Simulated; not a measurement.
# The perfect GaP wire along [110], 8 atoms a period, H-terminated, part 2 of 3

Aim: is the GaP wire along [110], 8 atoms a period, H-terminated a metal or a semiconductor?

DFT PBE, plane waves, PAW; relaxation of a wire's period (the session's first sound run).

So far. Step 2 (Relaxation of atoms and period): The cell's length comes to 3.950 Å with spin left out.

## (3) The wire at its relaxed period

This step: DFT PBE, plane waves, PAW; bands of a perfect wire.

At the relaxed period the bands are computed along the axis; those that cross an energy going forward count the channels that a perfect wire would open there.

The input, input.yaml:

```yaml
crystal:
  lattice:
    - [15.425, 0.0, 0.0]
    - [0.0, 13.276, 0.0]
    - [0.0, 0.0, 3.9499713325]
  atoms:
    - { symbol: H, position: [0.228005136, 0.396283255, 0.0] }
    - { symbol: Ga, position: [0.276641601, 0.50001083, 0.0] }
    - { symbol: P, position: [0.543731105, 0.357505821, 0.0] }
    - { symbol: H, position: [0.602975991, 0.274971986, 0.0] }
    - { symbol: Ga, position: [0.631193756, 0.50001083, 0.0] }
    - { symbol: P, position: [0.369392797, 0.50001083, 0.5] }
    - { symbol: H, position: [0.405232104, 0.248054873, 0.5] }
    - { symbol: H, position: [0.405232104, 0.751966787, 0.5] }
    - { symbol: Ga, position: [0.451537827, 0.352582587, 0.5] }
    - { symbol: Ga, position: [0.451537827, 0.647439073, 0.5] }
    - { symbol: P, position: [0.720977927, 0.50001083, 0.5] }
    - { symbol: H, position: [0.780727751, 0.418553093, 0.5] }
    - { symbol: H, position: [0.780727751, 0.581468567, 0.5] }
    - { symbol: H, position: [0.228005136, 0.603738405, 0.0] }
    - { symbol: P, position: [0.543731105, 0.642515839, 0.0] }
    - { symbol: H, position: [0.602975991, 0.725049674, 0.0] }
kpoints:
  mp_grid: { grid: [1, 1, 21] }
  band_path: { path: ["Γ", Z], npoints: 90 }
scf:
  occupations: { method: fermi_dirac, width: 0.05 }
hamiltonian:
  xc: pbe
output:
  dos: { e_range: [-5, 4] }
  write_potential: true
  write_density: true
  volumetric_format: npy
```

On the command line:

```sh
$ dft run input.yaml --threads 4 --pin off --max-ram 16384MiB --backend cpu --events-out ev --progress --plain --runs-dir out
```

Numbers of over 12 decimals in the logs are rounded to 6 here.

Output:

```text
[...]
Crystal: 16 atoms, lattice volume = 808.884 Å³
Basis set: ecut = 420 eV, 15859 PW (Γ)
Bands: 56, of which v1, the nominal top of the filled ones, is band 40 counted from 1 (39 counted from 0)
Symmetry: 4 space group operations
[...]
k-points: 11 of 21
[...]
SCF iter   1: F=—  HF=-18282.946674 eV  |F-HF|=—  |Δ(HF+E_count)|=         —  Δρ=2.55e-3  dr2=5.81e-1  ethr=1.77e-3  ⟨swp⟩=12.5  Hψ=3836  notcnv=0  defer=9
[...]
SCF iter   9: F=-18282.778737 eV  HF=-18282.778737 eV  |F-HF|=1.25e-8  |Δ(HF+E_count)|=   6.81e-8  Δρ=9.83e-7  dr2=7.46e-9  ethr=1.25e-10  ⟨swp⟩=7.2  Hψ=1648  notcnv=0
SCF 1 converged in 9 iterations: F = -18282.778737 eV  dr2 = 7.46e-9
[...]
NSCF: frozen V_eff on 91 k-points
WARN: The output density's exchange-correlation potential varies sharply where the density is thin. Do not read a vacuum level from v_tot or v_xc, or from such a field of the output density. On a cell that repeats whose density bears no net charge and no dipole along the vacuum's axis use v_es (v_loc + v_h of the components); under efield.dipole_correction with no amplitude use v_es + v_field, which holds any externa [...]
SCF converged after 9 iterations
Free energy (F): -18282.778737 eV
[...]
Internal energy: -18282.778737 eV  (E = F + TS)
E sigma→0 (E₀):  -18282.778737 eV
Entropy (-TS):   -0.000000 eV (-0.000 meV/atom)
Fermi energy:    -1.586662 eV
[...]
--- Band table (eV; the first three rows and the last of 11) ---
  k-point 0: bands = [... 36 lower, -3.4889, -3.3405, -3.0836, -2.4054, -0.7778, -0.0016, 0.0919, 0.6163, ... 12 higher]
  k-point 1: bands = [... 36 lower, -3.5897, -3.3193, -3.0792, -2.4878, -0.6471, 0.0720, 0.2015, 0.6540, ... 12 higher]
  k-point 2: bands = [... 36 lower, -3.7580, -3.3088, -3.1278, -2.6631, -0.2977, 0.2127, 0.4595, 0.7321, ... 12 higher]
  k-point 10: bands = [... 36 lower, -3.8771, -3.8600, -3.6714, -3.6643, 0.1300, 0.3468, 0.5672, 0.7998, ... 12 higher]
```

The job ended after 92 s (4 threads of Arm Neoverse V1, shared host; peak memory 2.6 GiB; 6.1 min of CPU time).

This step gave:

```yaml
band_gap: 1.628 eV
```

Electronic bands along the path, in eV, zero at the Fermi level:

```
  point  band 37  band 38  band 39  band 40  band 41  band 42  band 43  band 44
      Γ    -1.90    -1.75    -1.50    -0.82     0.81     1.59     1.68     2.20
halfway    -2.37    -2.14    -1.80    -1.45     1.86     1.99     2.31     2.79
      Z    -2.28    -2.26    -2.10    -2.10     1.71     1.94     2.16     2.37
```

The gap is 1.63 eV, with spin left out.

On this path the gap is direct, 1.63 eV, with the valence top at Γ and the conduction bottom at Γ.

## (4) At a strained period, period over the relaxed period 0.96, k-mesh 1×1×16

This step: DFT PBE, plane waves, PAW; relaxation at a fixed period.

The period is set to 0.96 times the relaxed one and the atoms relax within it: strain changes bond lengths and angles, which shifts the bands against each other. Against the first PBE run of this kind, the mesh along the wire has 16 points against 21.

The cell differs from the one that the last finished run ended in (c 3.950 → 3.792 Å).

Changes to input.yaml since step 3:

```diff
@@ -4,3 +4,3 @@
     - [0.0, 13.276, 0.0]
-    - [0.0, 0.0, 3.9499713325]
+    - [0.0, 0.0, 3.7919724792]
   atoms:
@@ -23,3 +23,3 @@
 kpoints:
-  mp_grid: { grid: [1, 1, 21] }
+  mp_grid: { grid: [1, 1, 16] }
   band_path: { path: ["Γ", Z], npoints: 90 }
@@ -29,6 +29,6 @@
   xc: pbe
+relax:
+  max_steps: 40
+  f_tol: 0.02
 output:
-  dos: { e_range: [-5, 4] }
-  write_potential: true
-  write_density: true
-  volumetric_format: npy
+  stress: true
```

Output:

```text
Warning: output.stress: scf.convergence.dr2_threshold = 1e-7 eV (the SCF's general default) is looser than the 1.6e-9 eV advised for a printed stress (1e-10 eV for each atom of the cell: 16). What an SCF threshold leaves in a stress goes as its square root, and in the free energy as the threshold itself, and one threshold admits the most on a small cell: [figures from the program's tests cut] Every solve of this run  [...]
[...]
Crystal: 16 atoms, lattice volume = 776.529 Å³
Basis set: ecut = 420 eV, 15223 PW (Γ), exchange–correlation on 216×180×54 points (8 copies of the dense FFT grid, shifted against one another)
Bands: 56, of which v1, the nominal top of the filled ones, is band 40 counted from 1 (39 counted from 0)
Symmetry: 4 space group operations
[...]
k-points: 9 of 16
[...]
SCF iter   1: F=—  HF=-18282.842640 eV  |F-HF|=—  |Δ(HF+E_count)|=         —  Δρ=2.74e-3  dr2=7.15e-1  ethr=1.77e-3  ⟨swp⟩=12.6  Hψ=3137  notcnv=0  defer=9
[...]
SCF iter   6: F=-18282.633851 eV  HF=-18282.633852 eV  |F-HF|=1.05e-6  |Δ(HF+E_count)|=   1.60e-5  Δρ=3.27e-5  dr2=7.66e-6  ethr=1.25e-8  ⟨swp⟩=5.3  Hψ=1981  notcnv=0
SCF 1 converged in 6 iterations: F = -18282.633851 eV  dr2 = 7.66e-6
[...]
relax step   1: F+E_penalty+E_count = -18282.63385063 eV  Δ(F+E_penalty+E_count) = +0.000e0 eV  max|allowed force component| = 4.111e-1 eV/Å  Δτ_max = 0.0000 Å  (6 SCF iters, dr2 threshold 1.00e-5 eV, accepted)
[...]
SCF iter   5: F=-18282.669224 eV  HF=-18282.669226 eV  |F-HF|=1.82e-6  |Δ(HF+E_count)|=   3.87e-6  Δρ=2.49e-5  dr2=6.46e-6  ethr=1.32e-8  ⟨swp⟩=5.7  Hψ=1772  notcnv=0
SCF 2 converged in 5 iterations: F = -18282.669224 eV  dr2 = 6.46e-6
[...]
relax step   2: F+E_penalty+E_count = -18282.66922429 eV  Δ(F+E_penalty+E_count) = -3.537e-2 eV  max|allowed force component| = 1.300e-1 eV/Å  Δτ_max = 0.0698 Å  (5 SCF iters, dr2 threshold 1.06e-5 eV, accepted)
SCF iter   1: F=—  HF=-18282.672606 eV  |F-HF|=—  |Δ(HF+E_count)|=         —  Δρ=6.14e-4  dr2=2.56e-3  ethr=2.42e-5  ⟨swp⟩=3.2  Hψ=991  notcnv=0  defer=76
[...]
SCF iter   5: F=-18282.672027 eV  HF=-18282.672028 eV  |F-HF|=2.48e-7  |Δ(HF+E_count)|=   1.38e-7  Δρ=6.31e-6  dr2=4.38e-7  ethr=1.32e-9  ⟨swp⟩=5.8  Hψ=1906  notcnv=0
SCF 3 converged in 5 iterations: F = -18282.672027 eV  dr2 = 4.38e-7
[...]
relax step   3: F+E_penalty+E_count = -18282.67202742 eV  Δ(F+E_penalty+E_count) = -2.803e-3 eV  max|allowed force component| = 1.880e-2 eV/Å  Δτ_max = 0.0121 Å  (5 SCF iters, dr2 threshold 1.06e-6 eV, accepted)
[...]
SCF iter   2: F=-18282.672028 eV  HF=-18282.672028 eV  |F-HF|=6.42e-9  |Δ(HF+E_count)|=   5.05e-6  Δρ=3.16e-6  dr2=9.51e-8  ethr=1.25e-10  ⟨swp⟩=3.7  Hψ=1864  notcnv=0
SCF 4 converged in 2 iterations: F = -18282.672028 eV  dr2 = 9.51e-8
relax step   4: F+E_penalty+E_count = -18282.67202764 eV  Δ(F+E_penalty+E_count) = -2.184e-7 eV  max|allowed force component| = 1.881e-2 eV/Å  Δτ_max = 0.0000 Å  (2 SCF iters, accepted)
[...]
the band table was solved once a step of the walk had ended and its energy, with any forces and stress, was formed, with the checks that follow a solve (3397 applications of the Hamiltonian). They found nothing against the state; the energy, forces and stress were not computed again (output.eigenvalues in the input reference)
[...]
SCF converged after 2 iterations
Free energy (F): -18282.672028 eV
[...]
Internal energy: -18282.672028 eV  (E = F + TS)
E sigma→0 (E₀):  -18282.672028 eV
Fermi energy:    -1.101748 eV
[...]
--- Forces (eV/Å), atoms counted from 1 ---
  atom   1  H      0.00734351     0.00442574     0.00000000
  atom   2  Ga    -0.01881113     0.00000000     0.00000000
  atom   3  P     -0.00212251     0.00487632     0.00000000
  atom   4  H      0.00218013     0.01568291     0.00000000
  atom   5  Ga     0.00629167    -0.00000000     0.00000000
  atom   6  P      0.00497276    -0.00000000     0.00000000
  atom   7  H      0.00351651     0.00425082     0.00000000
  atom   8  H      0.00351651    -0.00425082     0.00000000
  atom   9  Ga    -0.00776957     0.00811395     0.00000000
  atom  10  Ga    -0.00776957    -0.00811395     0.00000000
  atom  11  P      0.00942822    -0.00000000     0.00000000
  atom  12  H     -0.00413549     0.00411931     0.00000000
  atom  13  H     -0.00413549    -0.00411931     0.00000000
  atom  14  H      0.00734351    -0.00442574     0.00000000
  atom  15  P     -0.00212251    -0.00487632     0.00000000
  atom  16  H      0.00218013    -0.01568291     0.00000000
  max |Σ_I F_I| component: 9.33e-5 eV/Å
--- Stress (GPa, compression-positive) ---
       -0.063406       0.000000      -0.000000
        0.000000      -0.024975      -0.000000
       -0.000000      -0.000000       1.061185
  P = ⅓ Tr σ = 0.3243 GPa (3.243 kbar)
--- Band table (eV; the first three rows and the last of 9) ---
  k-point 0: bands = [... 36 lower, -3.2268, -3.0604, -3.0167, -1.9552, -0.2494, 0.1626, 0.4074, 0.7489, ... 12 higher]
  k-point 1: bands = [... 36 lower, -3.3232, -3.1507, -2.9760, -2.1491, -0.0084, 0.2274, 0.5280, 0.8215, ... 12 higher]
  k-point 2: bands = [... 36 lower, -3.6596, -3.1835, -3.0287, -2.5459, 0.3109, 0.5090, 0.6630, 0.9880, ... 12 higher]
  k-point 8: bands = [... 36 lower, -3.8503, -3.7008, -3.6383, -3.4779, 0.1010, 0.3963, 0.5090, 0.8010, ... 12 higher]
--- Relaxed structure (4 steps of the walk, 4 accepted, 0 SCFs on fresh bases) ---
  F+E_penalty+E_count = -18282.67202764 eV   max|allowed force component| = 1.881e-2 eV/Å
  atoms:
    - { symbol: H, position: [0.223518, 0.396488, 0.0] }
    - { symbol: Ga, position: [0.272474, 0.500011, 0.0] }
    - { symbol: P, position: [0.545591, 0.357617, 0.0] }
    - { symbol: H, position: [0.603326, 0.273706, 0.0] }
    - { symbol: Ga, position: [0.632868, 0.500011, 0.0] }
    - { symbol: P, position: [0.368527, 0.500011, 0.5] }
    - { symbol: H, position: [0.403567, 0.247872, 0.5] }
    - { symbol: H, position: [0.403567, 0.752150, 0.5] }
    - { symbol: Ga, position: [0.449977, 0.352324, 0.5] }
    - { symbol: Ga, position: [0.449977, 0.647698, 0.5] }
    - { symbol: P, position: [0.726110, 0.500011, 0.5] }
    - { symbol: H, position: [0.785345, 0.418124, 0.5] }
    - { symbol: H, position: [0.785345, 0.581898, 0.5] }
    - { symbol: H, position: [0.223518, 0.603533, 0.0] }
    - { symbol: P, position: [0.545591, 0.642404, 0.0] }
    - { symbol: H, position: [0.603326, 0.726316, 0.0] }
```

The job ended after 99 s (4 threads; peak memory 2.6 GiB).

Relaxation path:

| step | energy less that of the first step (eV) | largest force component (eV/Å) |
| --- | --- | --- |
| 1 | 0.0000 | 0.4111 |
| 2 | -0.0354 | 0.1300 |
| 3 | -0.0382 | 0.0188 |
| 4 | -0.0382 | 0.0188 |

Forces are held to the 4 operations that the run works with; a distortion that breaks them can't arise in this run.

The atoms that moved most (Å):

```
atom      dx      dy     dz  length
 P11   0.079   0.000  0.000   0.079
 H13   0.071   0.006  0.000   0.071
 H12   0.071  -0.006  0.000   0.071
  H1  -0.069   0.003  0.000   0.069
 H14  -0.069  -0.003  0.000   0.069
 Ga2  -0.064   0.000  0.000   0.064
 P15   0.029  -0.001  0.000   0.029
  P3   0.029   0.001  0.000   0.029
```

Final coordinates:

```xyz
16
Lattice="15.4250 0.0000 0.0000 0.0000 13.2760 0.0000 0.0000 0.0000 3.7920" Properties=species:S:1:pos:R:3
H     3.4478    5.2638    0.0000
Ga    4.2029    6.6381    0.0000
P     8.4157    4.7477    0.0000
H     9.3063    3.6337    0.0000
Ga    9.7620    6.6381    0.0000
P     5.6845    6.6381    1.8960
H     6.2250    3.2907    1.8960
H     6.2250    9.9855    1.8960
Ga    6.9409    4.6774    1.8960
Ga    6.9409    8.5988    1.8960
P    11.2002    6.6381    1.8960
H    12.1139    5.5510    1.8960
H    12.1139    7.7253    1.8960
H     3.4478    8.0125    0.0000
P     8.4157    8.5286    0.0000
H     9.3063    9.6426    0.0000
```

This step gave:

```yaml
band_gap: 1.706 eV
```

The electronic bands at the labelled points (eV, zero at the Fermi level):

```
  point  band 37  band 38  band 39  band 40  band 41  band 42  band 43  band 44
      Γ    -2.13    -1.96    -1.92    -0.85     0.85     1.26     1.51     1.85
halfway    -2.78    -2.50    -2.13    -1.87     1.40     1.55     1.94     2.36
      Z    -2.75    -2.60    -2.54    -2.38     1.20     1.50     1.61     1.90
```

The gap is 1.71 eV, against 1.63 eV under PBE at the relaxed period.

## (5) Strain along the wire, period over the relaxed period 0.98, k-mesh 1×1×16

The period is set to 0.98 times the relaxed one and the atoms relax within it: strain changes bond lengths and angles, which shifts the bands against each other. Against the first PBE run of this kind, the mesh along the wire has 16 points against 21.

The cell differs from the one that the last finished run ended in (c 3.792 → 3.871 Å).

Changes to input.yaml since step 4:

```diff
@@ -4,3 +4,3 @@
     - [0.0, 13.276, 0.0]
-    - [0.0, 0.0, 3.7919724792]
+    - [0.0, 0.0, 3.8709719058]
   atoms:
```

Output:

```text
[...]
Crystal: 16 atoms, lattice volume = 792.707 Å³
Basis set: ecut = 420 eV, 15571 PW (Γ), exchange–correlation on 216×180×54 points (8 copies of the dense FFT grid, shifted against one another)
Bands: 56, of which v1, the nominal top of the filled ones, is band 40 counted from 1 (39 counted from 0)
Symmetry: 4 space group operations
[...]
- { symbol: Ga, position: [0.450713, 0.352607, 0.500000] }
    - { symbol: Ga, position: [0.450713, 0.647415, 0.500000] }
    - { symbol: P, position: [0.723793, 0.50001083, 0.500000] }
    - { symbol: H, position: [0.783298, 0.418349, 0.500000] }
    - { symbol: H, position: [0.783298, 0.581673, 0.500000] }
    - { symbol: H, position: [0.225594, 0.603675, 0.0] }
    - { symbol: P, position: [0.544627, 0.642288, 0.0] }
    - { symbol: H, position: [0.602873, 0.725731, 0.0] }
[key lines of the parts left out:]
SCF converged after 6 iterations
Free energy (F): -18282.751400 eV
Fermi energy:    -1.356136 eV
P = ⅓ Tr σ = 0.1509 GPa (1.509 kbar)
```

Run time: 94 s. Hardware: 4 threads; peak memory 2.6 GiB.

Relaxation path:

```
step  energy less that of the first step (eV)  largest force component (eV/Å)
   1                                   0.0000                          0.1947
   2                                  -0.0086                          0.0510
   3                                  -0.0091                          0.0081
```

Forces are held to the 4 operations that the run works with; a distortion that breaks them can't arise in this run.

The atoms that moved most (Å):

| atom | dx | dy | dz | length |
| --- | --- | --- | --- | --- |
| P11 | 0.043 | 0.000 | 0.000 | 0.043 |
| H12 | 0.040 | -0.003 | 0.000 | 0.040 |
| H13 | 0.040 | 0.003 | 0.000 | 0.040 |
| H14 | -0.037 | -0.001 | 0.000 | 0.037 |
| H1 | -0.037 | 0.001 | 0.000 | 0.037 |
| Ga2 | -0.036 | 0.000 | 0.000 | 0.036 |
| Ga5 | 0.016 | 0.000 | 0.000 | 0.016 |
| P15 | 0.014 | -0.003 | 0.000 | 0.014 |

The relaxed structure:

```xyz
16
Lattice="15.4250 0.0000 0.0000 0.0000 13.2760 0.0000 0.0000 0.0000 3.8710" Properties=species:S:1:pos:R:3
H     3.4798    5.2619    0.0000
Ga    4.2309    6.6381    0.0000
P     8.4009    4.7493    0.0000
H     9.2993    3.6415    0.0000
Ga    9.7526    6.6381    0.0000
P     5.6870    6.6381    1.9355
H     6.2424    3.2910    1.9355
H     6.2424    9.9853    1.9355
Ga    6.9523    4.6812    1.9355
Ga    6.9523    8.5951    1.9355
P    11.1645    6.6381    1.9355
H    12.0824    5.5540    1.9355
H    12.0824    7.7223    1.9355
H     3.4798    8.0144    0.0000
P     8.4009    8.5270    0.0000
H     9.2993    9.6348    0.0000
```

Electronic bands along the path, in eV, zero at the Fermi level:

| point | band 37 | band 38 | band 39 | band 40 | band 41 | band 42 | band 43 | band 44 |
| --- | --- | --- | --- | --- | --- | --- | --- | --- |
| Γ | -1.93 | -1.93 | -1.69 | -0.83 | 0.83 | 1.45 | 1.62 | 2.04 |
| halfway | -2.56 | -2.31 | -1.95 | -1.65 | 1.63 | 1.78 | 2.14 | 2.58 |
| Z | -2.51 | -2.42 | -2.30 | -2.23 | 1.46 | 1.73 | 1.89 | 2.14 |

The gap is 1.67 eV, against 1.63 eV under PBE at the relaxed period.

## (6) Strain along the wire, period over the relaxed period 1.02, k-mesh 1×1×15

The period is set to 1.02 times the relaxed one and the atoms relax within it: strain changes bond lengths and angles, which shifts the bands against each other. Against the first PBE run of this kind, the mesh along the wire has 15 points against 21.

The cell differs from the one that the last finished run ended in (c 3.871 → 4.029 Å).

Changes to input.yaml since step 5:

```diff
@@ -4,3 +4,3 @@
     - [0.0, 13.276, 0.0]
-    - [0.0, 0.0, 3.8709719058]
+    - [0.0, 0.0, 4.0289707591]
   atoms:
@@ -23,3 +23,3 @@
 kpoints:
-  mp_grid: { grid: [1, 1, 16] }
+  mp_grid: { grid: [1, 1, 15] }
   band_path: { path: ["Γ", Z], npoints: 90 }
```

Output:

```text
[...]
Crystal: 16 atoms, lattice volume = 825.062 Å³
Basis set: ecut = 420 eV, 16147 PW (Γ), exchange–correlation on 216×180×54 points (8 copies of the dense FFT grid, shifted against one another)
Bands: 56, of which v1, the nominal top of the filled ones, is band 40 counted from 1 (39 counted from 0)
Symmetry: 4 space group operations
[...]
- { symbol: Ga, position: [0.452127, 0.353109, 0.500000] }
    - { symbol: Ga, position: [0.452127, 0.646913, 0.500000] }
    - { symbol: P, position: [0.719009, 0.50001083, 0.500000] }
    - { symbol: H, position: [0.779024, 0.418778, 0.500000] }
    - { symbol: H, position: [0.779024, 0.581244, 0.500000] }
    - { symbol: H, position: [0.230017, 0.604030, 0.0] }
    - { symbol: P, position: [0.542655, 0.642120, 0.0] }
    - { symbol: H, position: [0.601994, 0.724545, 0.0] }
[key lines of the parts left out:]
SCF converged after 5 iterations
Free energy (F): -18282.760870 eV
Fermi energy:    -1.799002 eV
P = ⅓ Tr σ = -0.1355 GPa (-1.355 kbar)
```

Run time: 96 s. Hardware: 4 threads; peak memory 2.7 GiB.

Relaxation path:

| step | energy less that of the first step (eV) | largest force component (eV/Å) |
| --- | --- | --- |
| 1 | 0.0000 | 0.1575 |
| 2 | -0.0076 | 0.0423 |
| 3 | -0.0079 | 0.0063 |

The run keeps the 4 symmetry operations that it works with, so distortions that break them were not tested.

The atoms that moved most (Å):

| atom | dx | dy | dz | length |
| --- | --- | --- | --- | --- |
| H14 | 0.031 | 0.004 | 0.000 | 0.031 |
| H1 | 0.031 | -0.004 | 0.000 | 0.031 |
| P11 | -0.030 | 0.000 | 0.000 | 0.030 |
| H7 | 0.026 | -0.003 | 0.000 | 0.027 |
| H8 | 0.026 | 0.003 | 0.000 | 0.027 |
| H13 | -0.026 | -0.003 | 0.000 | 0.026 |
| H12 | -0.026 | 0.003 | 0.000 | 0.026 |
| Ga2 | 0.022 | 0.000 | 0.000 | 0.022 |

Final coordinates:

```xyz
16
Lattice="15.4250 0.0000 0.0000 0.0000 13.2760 0.0000 0.0000 0.0000 4.0290" Properties=species:S:1:pos:R:3
H     3.5480    5.2572    0.0000
Ga    4.2891    6.6381    0.0000
P     8.3705    4.7515    0.0000
H     9.2858    3.6572    0.0000
Ga    9.7303    6.6381    0.0000
P     5.6952    6.6381    2.0145
H     6.2771    3.2903    2.0145
H     6.2771    9.9860    2.0145
Ga    6.9741    4.6879    2.0145
Ga    6.9741    8.5884    2.0145
P    11.0907    6.6381    2.0145
H    12.0164    5.5597    2.0145
H    12.0164    7.7166    2.0145
H     3.5480    8.0191    0.0000
P     8.3705    8.5248    0.0000
H     9.2858    9.6191    0.0000
```

The gap is 1.60 eV, against 1.63 eV under PBE at the relaxed period.

(Continued in part 3 of 3.)

[Logs are printed without paths, hosts, clocks, repeated set-up lines and the standing remarks that a program may print on its own settings, such as how far it seeks lower states.]

[Hosts, paths, dates, database ids (printed as entryN), source tags and the programs' standing remarks are cut or masked in the printed files.]
